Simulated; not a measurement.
# Ti2NCl2 MXene monolayer in a perpendicular field

Aim: how the Ti2NCl2 MXene monolayer screens a field along its normal, and what the field does to its bands. A positive field points along +c.

Main program and level: unnamed code; plane-wave DFT, PBE-D3(BJ), built-in PAW.

## Step 1: The starting structure

The cell holds 5 atoms: 2 Cl, 2 Ti and 1 N. Its edges and angles: a = 3.029 Å, b = 3.029 Å, c = 42.751 Å, α = 90.0°, β = 90.0°, γ = 120.0°. Vacuum lies along c.

## Step 2: Relaxing the slab

The starting cell is a guess, so the in-plane lattice and the atoms are relaxed first, with the slab cut off from its images along the normal.

input.yaml

```yaml
crystal:
  lattice:
    - [3.02874, 0.0, 0.0]
    - [-1.51437, 2.6229657815, 0.0]
    - [0.0, 0.0, 42.7506662338]
  atoms:
    - { symbol: Cl, position: [0.3333333333, 0.6666666667, 0.4315722216] }
    - { symbol: Ti, position: [0.6666666667, 0.3333333333, 0.4720458132], spin: 1.0 }
    - { symbol: "N", position: [0.0, 0.0, 0.5] }
    - { symbol: Ti, position: [0.3333333333, 0.6666666667, 0.5279541868], spin: 1.0 }
    - { symbol: Cl, position: [0.6666666667, 0.3333333333, 0.5684277784] }
  periodic: [true, true, false]
magnetization:
  spin_polarized: true
kpoints:
  mp_grid: { grid: [12, 12, 1] }
hamiltonian:
  xc: pbe
  dispersion: d3bj
scf:
  occupations: { method: fermi_dirac, width: 0.05 }
  convergence: { dr2_threshold: 1.0e-09 }
relax:
  f_tol: 0.004
  max_steps: 90
  cell: {}
output:
  write_potential: true
  write_density: true
  volumetric_format: npy
```

Command:

```bash
$ dft run input.yaml --threads 2 --pin off --max-ram 3072MiB --backend cpu --events-out ev --progress --plain --runs-dir out
```

Numbers of over 12 decimals in the logs are rounded to 6 here.

The program printed:

```text
Warning: relax.cell: scf.convergence.dr2_threshold = 1e-9 eV is looser than the 1.9901002862e-10 eV advised for a relaxation that steers and ends on the stress (1e-10 eV for each atom of the cell: 5, times the square of relax.cell.stress_2d_tol = 0.05 N/m over 15.9 Å (the atoms' height at the walk's start and 5 Å past either face), 3.154e-2 GPa, over a crystal's default 0.05). What an SCF threshold leaves in a stress goes as its square root, and in the free energy as the threshold itself, and one threshold admits the most on a small cell: [figures from the program's tests cut] Set scf.convergence.dr2_threshold to 1.9901002862e-10 eV or tighter. [rest of the remark cut]
Engine: dft, x86_64-unknown-linux-gnu
Pseudopotentials: kind: paw
Pseudopotential: Cl, paw, valence charge 7, recommended cutoff 420 eV (normal), Cl.paw
Pseudopotential: Ti, paw, valence charge 12, recommended cutoff 420 eV (normal), Ti.paw
Pseudopotential: N, paw, valence charge 5, recommended cutoff 420 eV (normal), N.paw
Functional definition: PBE
  parameter kappa = 0.804
  parameter beta = 0.066725
  exchange = pbe_x(kappa = kappa, mu = beta*pi^2/3)
  correlation = pbe_c(beta = beta)
Crystal: 5 atoms, lattice volume = 339.623 Å³
Basis set: ecut = 420 eV, 6539 PW (Γ), exchange–correlation on 48×48×576 points (8 copies of the dense FFT grid, shifted against one another)
Bands: 28, of which v1, the nominal top of the filled ones, is band 22 counted from 1 (21 counted from 0)
Symmetry: 12 space group operations
Space group: P-3m1 (ITA 164), of the structure as read, at distance tolerance 7.0e-5 Å
Magnetic group: BNS 164.85 (UNI 1315), of the structure as read, at distance tolerance 7.0e-5 Å
k-points: 19 of 144
Non-local potential: Cl, projectors of the file, l = 0: 2, l = 1: 2, l = 2: 2
Non-local potential: Ti, projectors of the file, l = 0: 3, l = 1: 2, l = 2: 3, l = 3: 1
Non-local potential: N, projectors of the file, l = 0: 2, l = 1: 2, l = 2: 1
PAW form: soft (Blöchl's): semilocal exchange-correlation on the pseudo side does not see the compensation charge
PAW one-centre angular grid: Cl, 110 points (default); XC on 64 Gauss nodes
PAW one-centre angular grid: Ti, 590 points (default); XC on 64 Gauss nodes
PAW one-centre angular grid: N, 110 points (default); XC on 64 Gauss nodes
Initial density: superposition of atomic densities (neutral atoms: chi_scale 0, normalization atom)
Starting moments: Σ|m| = 2 μB on 2 of 5 sites
Initial wavefunctions: pseudopotential atomic-orbital guess
Functional: x = pbe(κ = 0.804, μ = 0.219515), c = pbe(β = 0.066725)
SCF iter   1: F=—  HF=-7555.189684 eV  |F-HF|=—  |Δ(HF+E_count)|=         —  Δρ=2.93e-2 (↑2.93e-2 ↓2.37e-2)  dr2=1.75e1  dr2_m=2.79e-1  M=0.966 μB ∫|m|=1.098 μB  β_m=0.30  ethr=3.10e-3  ⟨swp⟩=15.5  Hψ=7898  notcnv=0
Mixer restart at iter 1: flushing history
preconditioner: auto → LDOS  [metal: Δε(μ)=0.032 eV  Ē_g=10.052 eV  σ=0.050 eV  W_gap=0.16  n_scr=26 (ndim 8)  ℏωp=10.5 eV  f_vac=0.776  D(μ)=1.99/eV (n_scr^D=14)]
spin=Collinear: LDOS preconditioning applied to the charge; magnetization (m = ρ↑ − ρ↓) channel mixes plain (no charge-response kernel on spin).
SCF iter   2: F=—  HF=-7552.969528 eV  |F-HF|=—  |Δ(HF+E_count)|=    2.22e0  Δρ=2.05e-2 (↑2.05e-2 ↓1.60e-2)  dr2=7.24e0  dr2_m=1.78e-1  M=0.835 μB ∫|m|=0.961 μB  β_m=0.55  ethr=3.10e-3  ⟨swp⟩=3.0  Hψ=2358  notcnv=0  defer=21
SCF iter   3: F=—  HF=-7551.491389 eV  |F-HF|=—  |Δ(HF+E_count)|=    1.48e0  Δρ=5.13e-3 (↑4.38e-3 ↓5.13e-3)  dr2=6.06e-2  dr2_m=5.07e-2  M=0.402 μB ∫|m|=0.543 μB  β_m=0.55  ethr=3.10e-3  ⟨swp⟩=4.2  Hψ=2858  notcnv=0  defer=19
SCF iter   4: F=—  HF=-7551.625454 eV  |F-HF|=—  |Δ(HF+E_count)|=         —  Δρ=4.86e-3 (↑4.86e-3 ↓4.53e-3)  dr2=6.32e-3  dr2_m=6.61e-2  M=0.107 μB ∫|m|=0.192 μB  β_m=0.55  ethr=1.41e-4  ⟨swp⟩=3.9  Hψ=2847  notcnv=0  defer=12
SCF iter   5: F=—  HF=-7551.624061 eV  |F-HF|=—  |Δ(HF+E_count)|=   1.39e-3  Δρ=2.65e-3 (↑2.65e-3 ↓2.20e-3)  dr2=2.70e-3  dr2_m=1.77e-2  M=0.066 μB ∫|m|=0.119 μB  β_m=0.77  ethr=1.47e-5  ⟨swp⟩=3.3  Hψ=2472  notcnv=0  defer=12
SCF iter   6: F=—  HF=-7551.625656 eV  |F-HF|=—  |Δ(HF+E_count)|=   1.60e-3  Δρ=5.43e-4 (↑1.81e-4 ↓5.43e-4)  dr2=1.68e-3  dr2_m=1.87e-4  M=0.009 μB ∫|m|=0.021 μB  β_m=0.71  ethr=6.29e-6  ⟨swp⟩=3.1  Hψ=2618  notcnv=0  defer=12
SCF iter   7: F=—  HF=-7551.625304 eV  |F-HF|=—  |Δ(HF+E_count)|=   3.52e-4  Δρ=1.62e-4 (↑1.17e-4 ↓1.62e-4)  dr2=4.68e-5  dr2_m=5.54e-5  M=0.005 μB ∫|m|=0.011 μB  β_m=0.79  ethr=3.90e-6  ⟨swp⟩=3.4  Hψ=2382  notcnv=0  defer=12
SCF iter   8: F=—  HF=-7551.625363 eV  |F-HF|=—  |Δ(HF+E_count)|=   5.85e-5  Δρ=4.53e-5 (↑4.53e-5 ↓2.29e-5)  dr2=4.24e-6  dr2_m=3.11e-6  M=0.001 μB ∫|m|=0.002 μB  β_m=0.82  ethr=1.09e-7  ⟨swp⟩=3.7  Hψ=2502  notcnv=0  defer=12
SCF iter   9: F=—  HF=-7551.625368 eV  |F-HF|=—  |Δ(HF+E_count)|=   4.63e-6  Δρ=1.47e-5 (↑8.70e-6 ↓1.47e-5)  dr2=1.26e-6  dr2_m=2.06e-7  M=-0.000 μB ∫|m|=0.000 μB  β_m=0.76  ethr=9.87e-9  ⟨swp⟩=3.1  Hψ=2259  notcnv=0  defer=12
SCF iter  10: F=—  HF=-7551.625367 eV  |F-HF|=—  |Δ(HF+E_count)|=   1.78e-7  Δρ=3.84e-6 (↑2.19e-6 ↓3.84e-6)  dr2=1.07e-7  dr2_m=9.67e-9  M=-0.000 μB ∫|m|=0.000 μB  β_m=0.70  ethr=2.94e-9  ⟨swp⟩=3.4  Hψ=2208  notcnv=0  defer=12
SCF iter  11: F=—  HF=-7551.625368 eV  |F-HF|=—  |Δ(HF+E_count)|=   1.21e-7  Δρ=7.89e-7 (↑7.89e-7 ↓6.81e-7)  dr2=2.58e-9  dr2_m=6.07e-10  M=0.000 μB ∫|m|=0.000 μB  β_m=0.79  ethr=2.48e-10  ⟨swp⟩=3.1  Hψ=2222  notcnv=0  defer=12
SCF iter  12: F=—  HF=-7551.625368 eV  |F-HF|=—  |Δ(HF+E_count)|=   1.37e-7  Δρ=2.98e-7 (↑1.49e-7 ↓2.98e-7)  dr2=2.26e-10  dr2_m=8.21e-11  M=-0.000 μB ∫|m|=0.000 μB  β_m=0.83  ethr=6.00e-12  ⟨swp⟩=3.7  Hψ=2644  notcnv=0  defer=12
SCF iter  13: F=-7551.625368 eV  HF=-7551.625368 eV  |F-HF|=9.03e-10  |Δ(HF+E_count)|=   1.19e-8  Δρ=6.58e-8 (↑4.03e-8 ↓6.58e-8)  dr2=1.01e-11  dr2_m=5.27e-12  M=-0.000 μB ∫|m|=0.000 μB  ethr=1.00e-12  ⟨swp⟩=7.8  Hψ=7640  notcnv=0
WARN: the starting moments were not kept: the SCF closed with an absolute magnetisation of 3.3e-6 μB, where they sum to 2 μB in size (2 sites). That is at most 0.1 of that sum. Measured as dr2_m measures the in/out step, that magnetisation stands 1.3e-12 eV from none, at or under the dr2_threshold of 1.0e-9 eV: it is no larger than a step whose dr2_m would equal this threshold. The system may hold no moment; this SCF [...]
SCF 1 converged in 13 iterations: F = -7551.625368 eV  dr2 = 1.01e-11
  greatest PAW one-centre occupation: 0.999 electrons in one spin orbital (limit 2), on the Ti atom at site 3 (counted from 0), in its partial waves of l = 0
[...]
relax step   6: F+E_penalty+E_count = -7552.15697421 eV  Δ(F+E_penalty+E_count) = +4.445e-7 eV  max|allowed force component| = 2.008e-4 eV/Å  Δτ_max = 0.0003 Å  P = -0.001 N/m  Ω = 378.409 Å³  energy of the carried Pulay correction = -6.652e-3 eV  fix = [c, alpha, beta]  reactions: c -0.000 N/m  (5 SCF iters, accepted)
[...]
relax step   7: F+E_penalty+E_count = -7552.16996004 eV  Δ(F+E_penalty+E_count) = -1.299e-2 eV  max|allowed force component| = 4.683e-4 eV/Å  Δτ_max = 0.0000 Å  P = +0.272 N/m  Ω = 378.409 Å³  fix = [c, alpha, beta]  reactions: c +0.000 N/m  stress off target by 2.72e-1 N/m on what of the cell is left free  SCF on the basis re-selected at this cell (its energy is not comparable with the rows above)  (7 SCF iters)
[...]
relax step   8: F+E_penalty+E_count = -7552.17001223 eV  Δ(F+E_penalty+E_count) = -5.219e-5 eV  max|allowed force component| = 1.882e-3 eV/Å  Δτ_max = 0.0017 Å  P = +0.055 N/m  Ω = 379.113 Å³  energy of the carried Pulay correction = -1.156e-4 eV  fix = [c, alpha, beta]  reactions: c +0.000 N/m  (8 SCF iters, accepted)
[...]
relax step   9: F+E_penalty+E_count = -7552.16999148 eV  Δ(F+E_penalty+E_count) = +2.075e-5 eV  max|allowed force component| = 3.986e-5 eV/Å  Δτ_max = 0.0004 Å  P = +0.002 N/m  Ω = 379.279 Å³  energy of the carried Pulay correction = -1.432e-4 eV  fix = [c, alpha, beta]  reactions: c +0.000 N/m  (6 SCF iters, accepted)
iter 1 solved again at ethr=9.82e-8 eV; its pass at ethr=3.10e-3 eV (dr2=4.22e-5 eV) is discarded
SCF iter   1: F=—  HF=-7552.169754 eV  |F-HF|=—  |Δ(HF+E_count)|=         —  Δρ=9.48e-6 (↑9.47e-6 ↓9.48e-6)  dr2=3.55e-8  dr2_m=4.16e-11  M=-0.000 μB ∫|m|=0.000 μB  β_m=0.65  ethr=9.82e-8  ⟨swp⟩=7.3  Hψ=13450  notcnv=0
preconditioner: auto → LDOS  [metal: Δε(μ)=0.026 eV  Ē_g=9.040 eV  σ=0.050 eV  W_gap=0.13  n_scr=22 (ndim 8)  ℏωp=9.9 eV  f_vac=0.791  D(μ)=2.23/eV (n_scr^D=14)]
spin=Collinear: LDOS preconditioning applied to the charge; magnetization (m = ρ↑ − ρ↓) channel mixes plain (no charge-response kernel on spin).
SCF iter   2: F=—  HF=-7552.170043 eV  |F-HF|=—  |Δ(HF+E_count)|=   2.88e-4  Δρ=3.35e-6 (↑3.35e-6 ↓3.34e-6)  dr2=8.32e-9  dr2_m=1.48e-11  M=-0.000 μB ∫|m|=0.000 μB  β_m=0.57  ethr=8.25e-11  ⟨swp⟩=5.1  Hψ=3460  notcnv=0
SCF iter   3: F=—  HF=-7552.170105 eV  |F-HF|=—  |Δ(HF+E_count)|=   6.25e-5  Δρ=1.47e-6 (↑1.46e-6 ↓1.47e-6)  dr2=9.42e-10  dr2_m=6.80e-12  M=-0.000 μB ∫|m|=0.000 μB  β_m=0.66  ethr=1.94e-11  ⟨swp⟩=3.5  Hψ=2023  notcnv=0
SCF iter   4: F=-7552.170135 eV  HF=-7552.170135 eV  |F-HF|=1.09e-7  |Δ(HF+E_count)|=   3.02e-5  Δρ=4.48e-8 (↑4.48e-8 ↓3.95e-8)  dr2=1.50e-11  dr2_m=8.55e-13  M=-0.000 μB ∫|m|=0.000 μB  ethr=2.19e-12  ⟨swp⟩=12.0  Hψ=9043  notcnv=0
the starting moments were not kept: the SCF closed with an absolute magnetisation of 2.6e-6 μB, where they sum to 2 μB in size (2 sites). That is at most 0.1 of that sum. Measured as dr2_m measures the in/out step, that magnetisation stands 1.2e-12 eV from none, at or under the dr2_threshold of 1.0e-9 eV: it is no larger than a step whose dr2_m would equal this threshold.
SCF 10 converged in 4 iterations: F = -7552.170135 eV  dr2 = 1.50e-11
relax step  10: F+E_penalty+E_count = -7552.17013541 eV  Δ(F+E_penalty+E_count) = -1.439e-4 eV  max|allowed force component| = 5.009e-5 eV/Å  Δτ_max = 0.0000 Å  P = +0.001 N/m  Ω = 379.279 Å³  fix = [c, alpha, beta]  reactions: c +0.000 N/m  stress off target by 1.45e-3 N/m on what of the cell is left free  SCF on the basis re-selected at this cell (its energy is not comparable with the rows above)  (4 SCF iters)
basis re-selected at this cell: Δ(F+E_penalty+E_count) = -1.439e-4 eV, ΔP = -0.000 N/m vs the last step (what re-selecting the basis moved, of the pressure what is left beyond the Pulay correction that the steps carried, after the strain that the cell walked since its last selection, with what the two solves' SCF thresholds leave and, on support functions, any second-order correction that the steps lacked; it is no m [...]
WARN: The input density's exchange-correlation potential varies sharply where the density is thin. Do not read a vacuum level from v_tot or v_xc, or from such a field of the output density. On a cell that repeats whose density bears no net charge and no dipole along the vacuum's axis use v_es (v_loc + v_h of the components); under efield.dipole_correction with no amplitude use v_es + v_field, which holds any external [...]
SCF converged after 4 iterations
Magnetization: -0.0000 μB (21.5000 up, 21.5000 down)
Absolute magnetization: 0.0000 μB (∫|ρ↑−ρ↓|, with the PAW one-centre terms)
Spin contamination: 0.0000 ħ² per cell (⟨S²⟩ above its minimum at these occupations)
Per-site moments (μB) at R_I (Å): [(-2.1425571877446875e-8, 1.029912), (-7.007699737252957e-7, 0.869964), (3.1933090834246294e-7, 0.869964), (-7.007699738417613e-7, 0.869964), (-2.142557180034537e-8, 1.029912)]
Free energy (F): -7552.170135 eV
Harris-Foulkes:  -7552.170135 eV  (|F-HF|=1.09e-7)
Internal energy: -7552.153076 eV  (E = F + TS)
E sigma→0 (E₀):  -7552.161606 eV
Entropy (-TS):   -0.017060 eV (-3.412 meV/atom)
Fermi energy:    -4.263460 eV
--- Per-component energies (eV) ---
  E_band       = -1019.545069
  E_kinetic    = 1005.398516
  E_local      = -165263.538679  (includes V_loc(G=0)·N_el)
  E_nonlocal   = 117.668420
  E_hartree    = 82022.457611
  E_xc         = -473.174445
  E_vxc        = -569.799263  (∫ρ·V_xc dr)
  E_paw        = -3540.872928  (= ΣΔE_a)
  E_vpaw       = -354.190375  (= ΣTr[D̂ρ^β])
  E_aug_tail   = 0.000469  (compensation charges beyond the density's cutoff)
  E_ewald      = 78581.498290
  E_disp       = -1.590331  (pairwise vdW)
  E_smearing   = -0.017060  (= −TS)
  E_closure    = 0.000000  (closes the sum)
  Σ components = -7552.170135   (vs F -7552.170135, Δ=0.00e0)
--- Forces (eV/Å), atoms counted from 1 ---
  atom   1  Cl     0.00000000    -0.00000000     0.00005009
  atom   2  Ti    -0.00000000     0.00000000     0.00000631
  atom   3  N      0.00000000     0.00000000     0.00000000
  atom   4  Ti     0.00000000    -0.00000000    -0.00000631
  atom   5  Cl    -0.00000000     0.00000000    -0.00005009
  max |Σ_I F_I| component: 2.10e-30 eV/Å
--- 2D stress c σ (N/m, compression-positive) ---
        0.001452      -0.000000      -0.000000
       -0.000000       0.001452      -0.000000
       -0.000000      -0.000000       0.000000
  P = ½ c Tr σ = 0.0015 N/m
--- Band table (eV; the first three rows and the last of 38) ---
  k-point 0 ↑: bands = [... 18 lower, -7.2003, -7.2003, -5.0182, -5.0182, -3.8624, -3.0596, -2.8956, -2.8956, ... 2 higher]
  k-point 1 ↑: bands = [... 18 lower, -7.6389, -7.3424, -5.0997, -4.8808, -3.8605, -3.2051, -2.8787, -2.7512, ... 2 higher]
  k-point 2 ↑: bands = [... 18 lower, -7.9778, -7.6440, -5.4058, -4.5542, -3.8557, -3.2819, -2.8364, -2.7173, ... 2 higher]
  k-point 18 ↓: bands = [... 18 lower, -9.5358, -8.8201, -4.3263, -4.3263, -4.2801, -2.4509, -2.4509, -2.4092, ... 2 higher]
  the weakly bound empty levels are not read free of the cell's end (no_gap_told)
--- Relaxed structure (8 steps of the walk, 8 accepted, 2 SCFs on fresh bases) ---
  F+E_penalty+E_count = -7552.17013541 eV   max|allowed force component| = 5.009e-5 eV/Å   (the final SCF, on the basis selected at the relaxed cell)
  cell:  # Å, volume = 379.2793 Å³
    - [3.200684, 0, 0]
    - [-1.600342, 2.771874, 0]
    - [0, 0, 42.7506662338]
  atoms:
    - { symbol: Cl, position: [0.333333, 0.666667, 0.436951] }
    - { symbol: Ti, position: [0.666667, 0.333333, 0.476225] }
    - { symbol: N, position: [0, 0, 0.500000] }
    - { symbol: Ti, position: [0.333333, 0.666667, 0.523775] }
    - { symbol: Cl, position: [0.666667, 0.333333, 0.563049] }
```

It took 93 s on 2 threads of Intel Xeon 6975P-C (Granite Rapids), shared host; peak memory 0.9 GiB.

Relaxation path:

```tsv
step	energy less that of the first step (eV)	largest force component (eV/Å)	volume (Å³)
1	0.0000	1.7060	339.62
2	-0.4991	0.3125	367.33
3	-0.5268	0.2731	379.31
4	-0.5314	0.0305	378.43
5	-0.5316	0.0062	378.39
6	-0.5316	0.0002	378.41
7*	-0.5446	0.0005	378.41
8	-0.5446	0.0019	379.11
9	-0.5446	0.0000	379.28
10*	-0.5448	0.0001	379.28
```

Relaxation steps marked * repeat the geometry before them on a plane-wave basis chosen anew for their cell, so energy and pressure can jump there.

The run keeps the 12 symmetry operations that it works with, so distortions that break them were not tested.

```tsv
cell as run	before	after	change
a (Å)	3.029	3.201	+5.7 %
b (Å)	3.029	3.201	+5.7 %
```

The atoms that moved most (Å, along periodic axes as changes of fractional coordinates times the final cell, across vacuum about the mean position):

```tsv
atom	dx	dy	dz	length
Cl1	0.000	0.000	0.230	0.230
Cl5	0.000	0.000	-0.230	0.230
Ti2	0.000	0.000	0.179	0.179
Ti4	0.000	0.000	-0.179	0.179
```

The relaxed structure:

```cif
data_structure
_symmetry_space_group_name_H-M 'P 1'
_symmetry_Int_Tables_number 1
_cell_length_a 3.2007
_cell_length_b 3.2007
_cell_length_c 42.7507
_cell_angle_alpha 90.000
_cell_angle_beta 90.000
_cell_angle_gamma 120.000
_cell_volume 379.28
loop_
_atom_site_label
_atom_site_type_symbol
_atom_site_fract_x
_atom_site_fract_y
_atom_site_fract_z
_atom_site_occupancy
Cl1 Cl 0.33333 0.66667 0.43695 1
Ti2 Ti 0.66667 0.33333 0.47622 1
N3 N 0.00000 0.00000 0.50000 1
Ti4 Ti 0.33333 0.66667 0.52378 1
Cl5 Cl 0.66667 0.33333 0.56305 1
```

This step gave:

```yaml
energy_at_zero_smearing: -7552.1616 eV
```

The lattice constant a goes from 3.029 to 3.201 Å.

(Part 1 of 2 ends here.)

[Logs are printed without paths, hosts, clocks, repeated set-up lines and the standing remarks that a program may print on its own settings, such as how far it seeks lower states.]

[Hosts, paths, dates, database ids (printed as entryN), source tags and the programs' standing remarks are cut or masked in the printed files.]

[Maps of the electrostatic potential energy from the program leave out the sawtooth potential of an applied field or a dipole correction, so their vacuum need not be flat; planar profiles and work functions include it.]
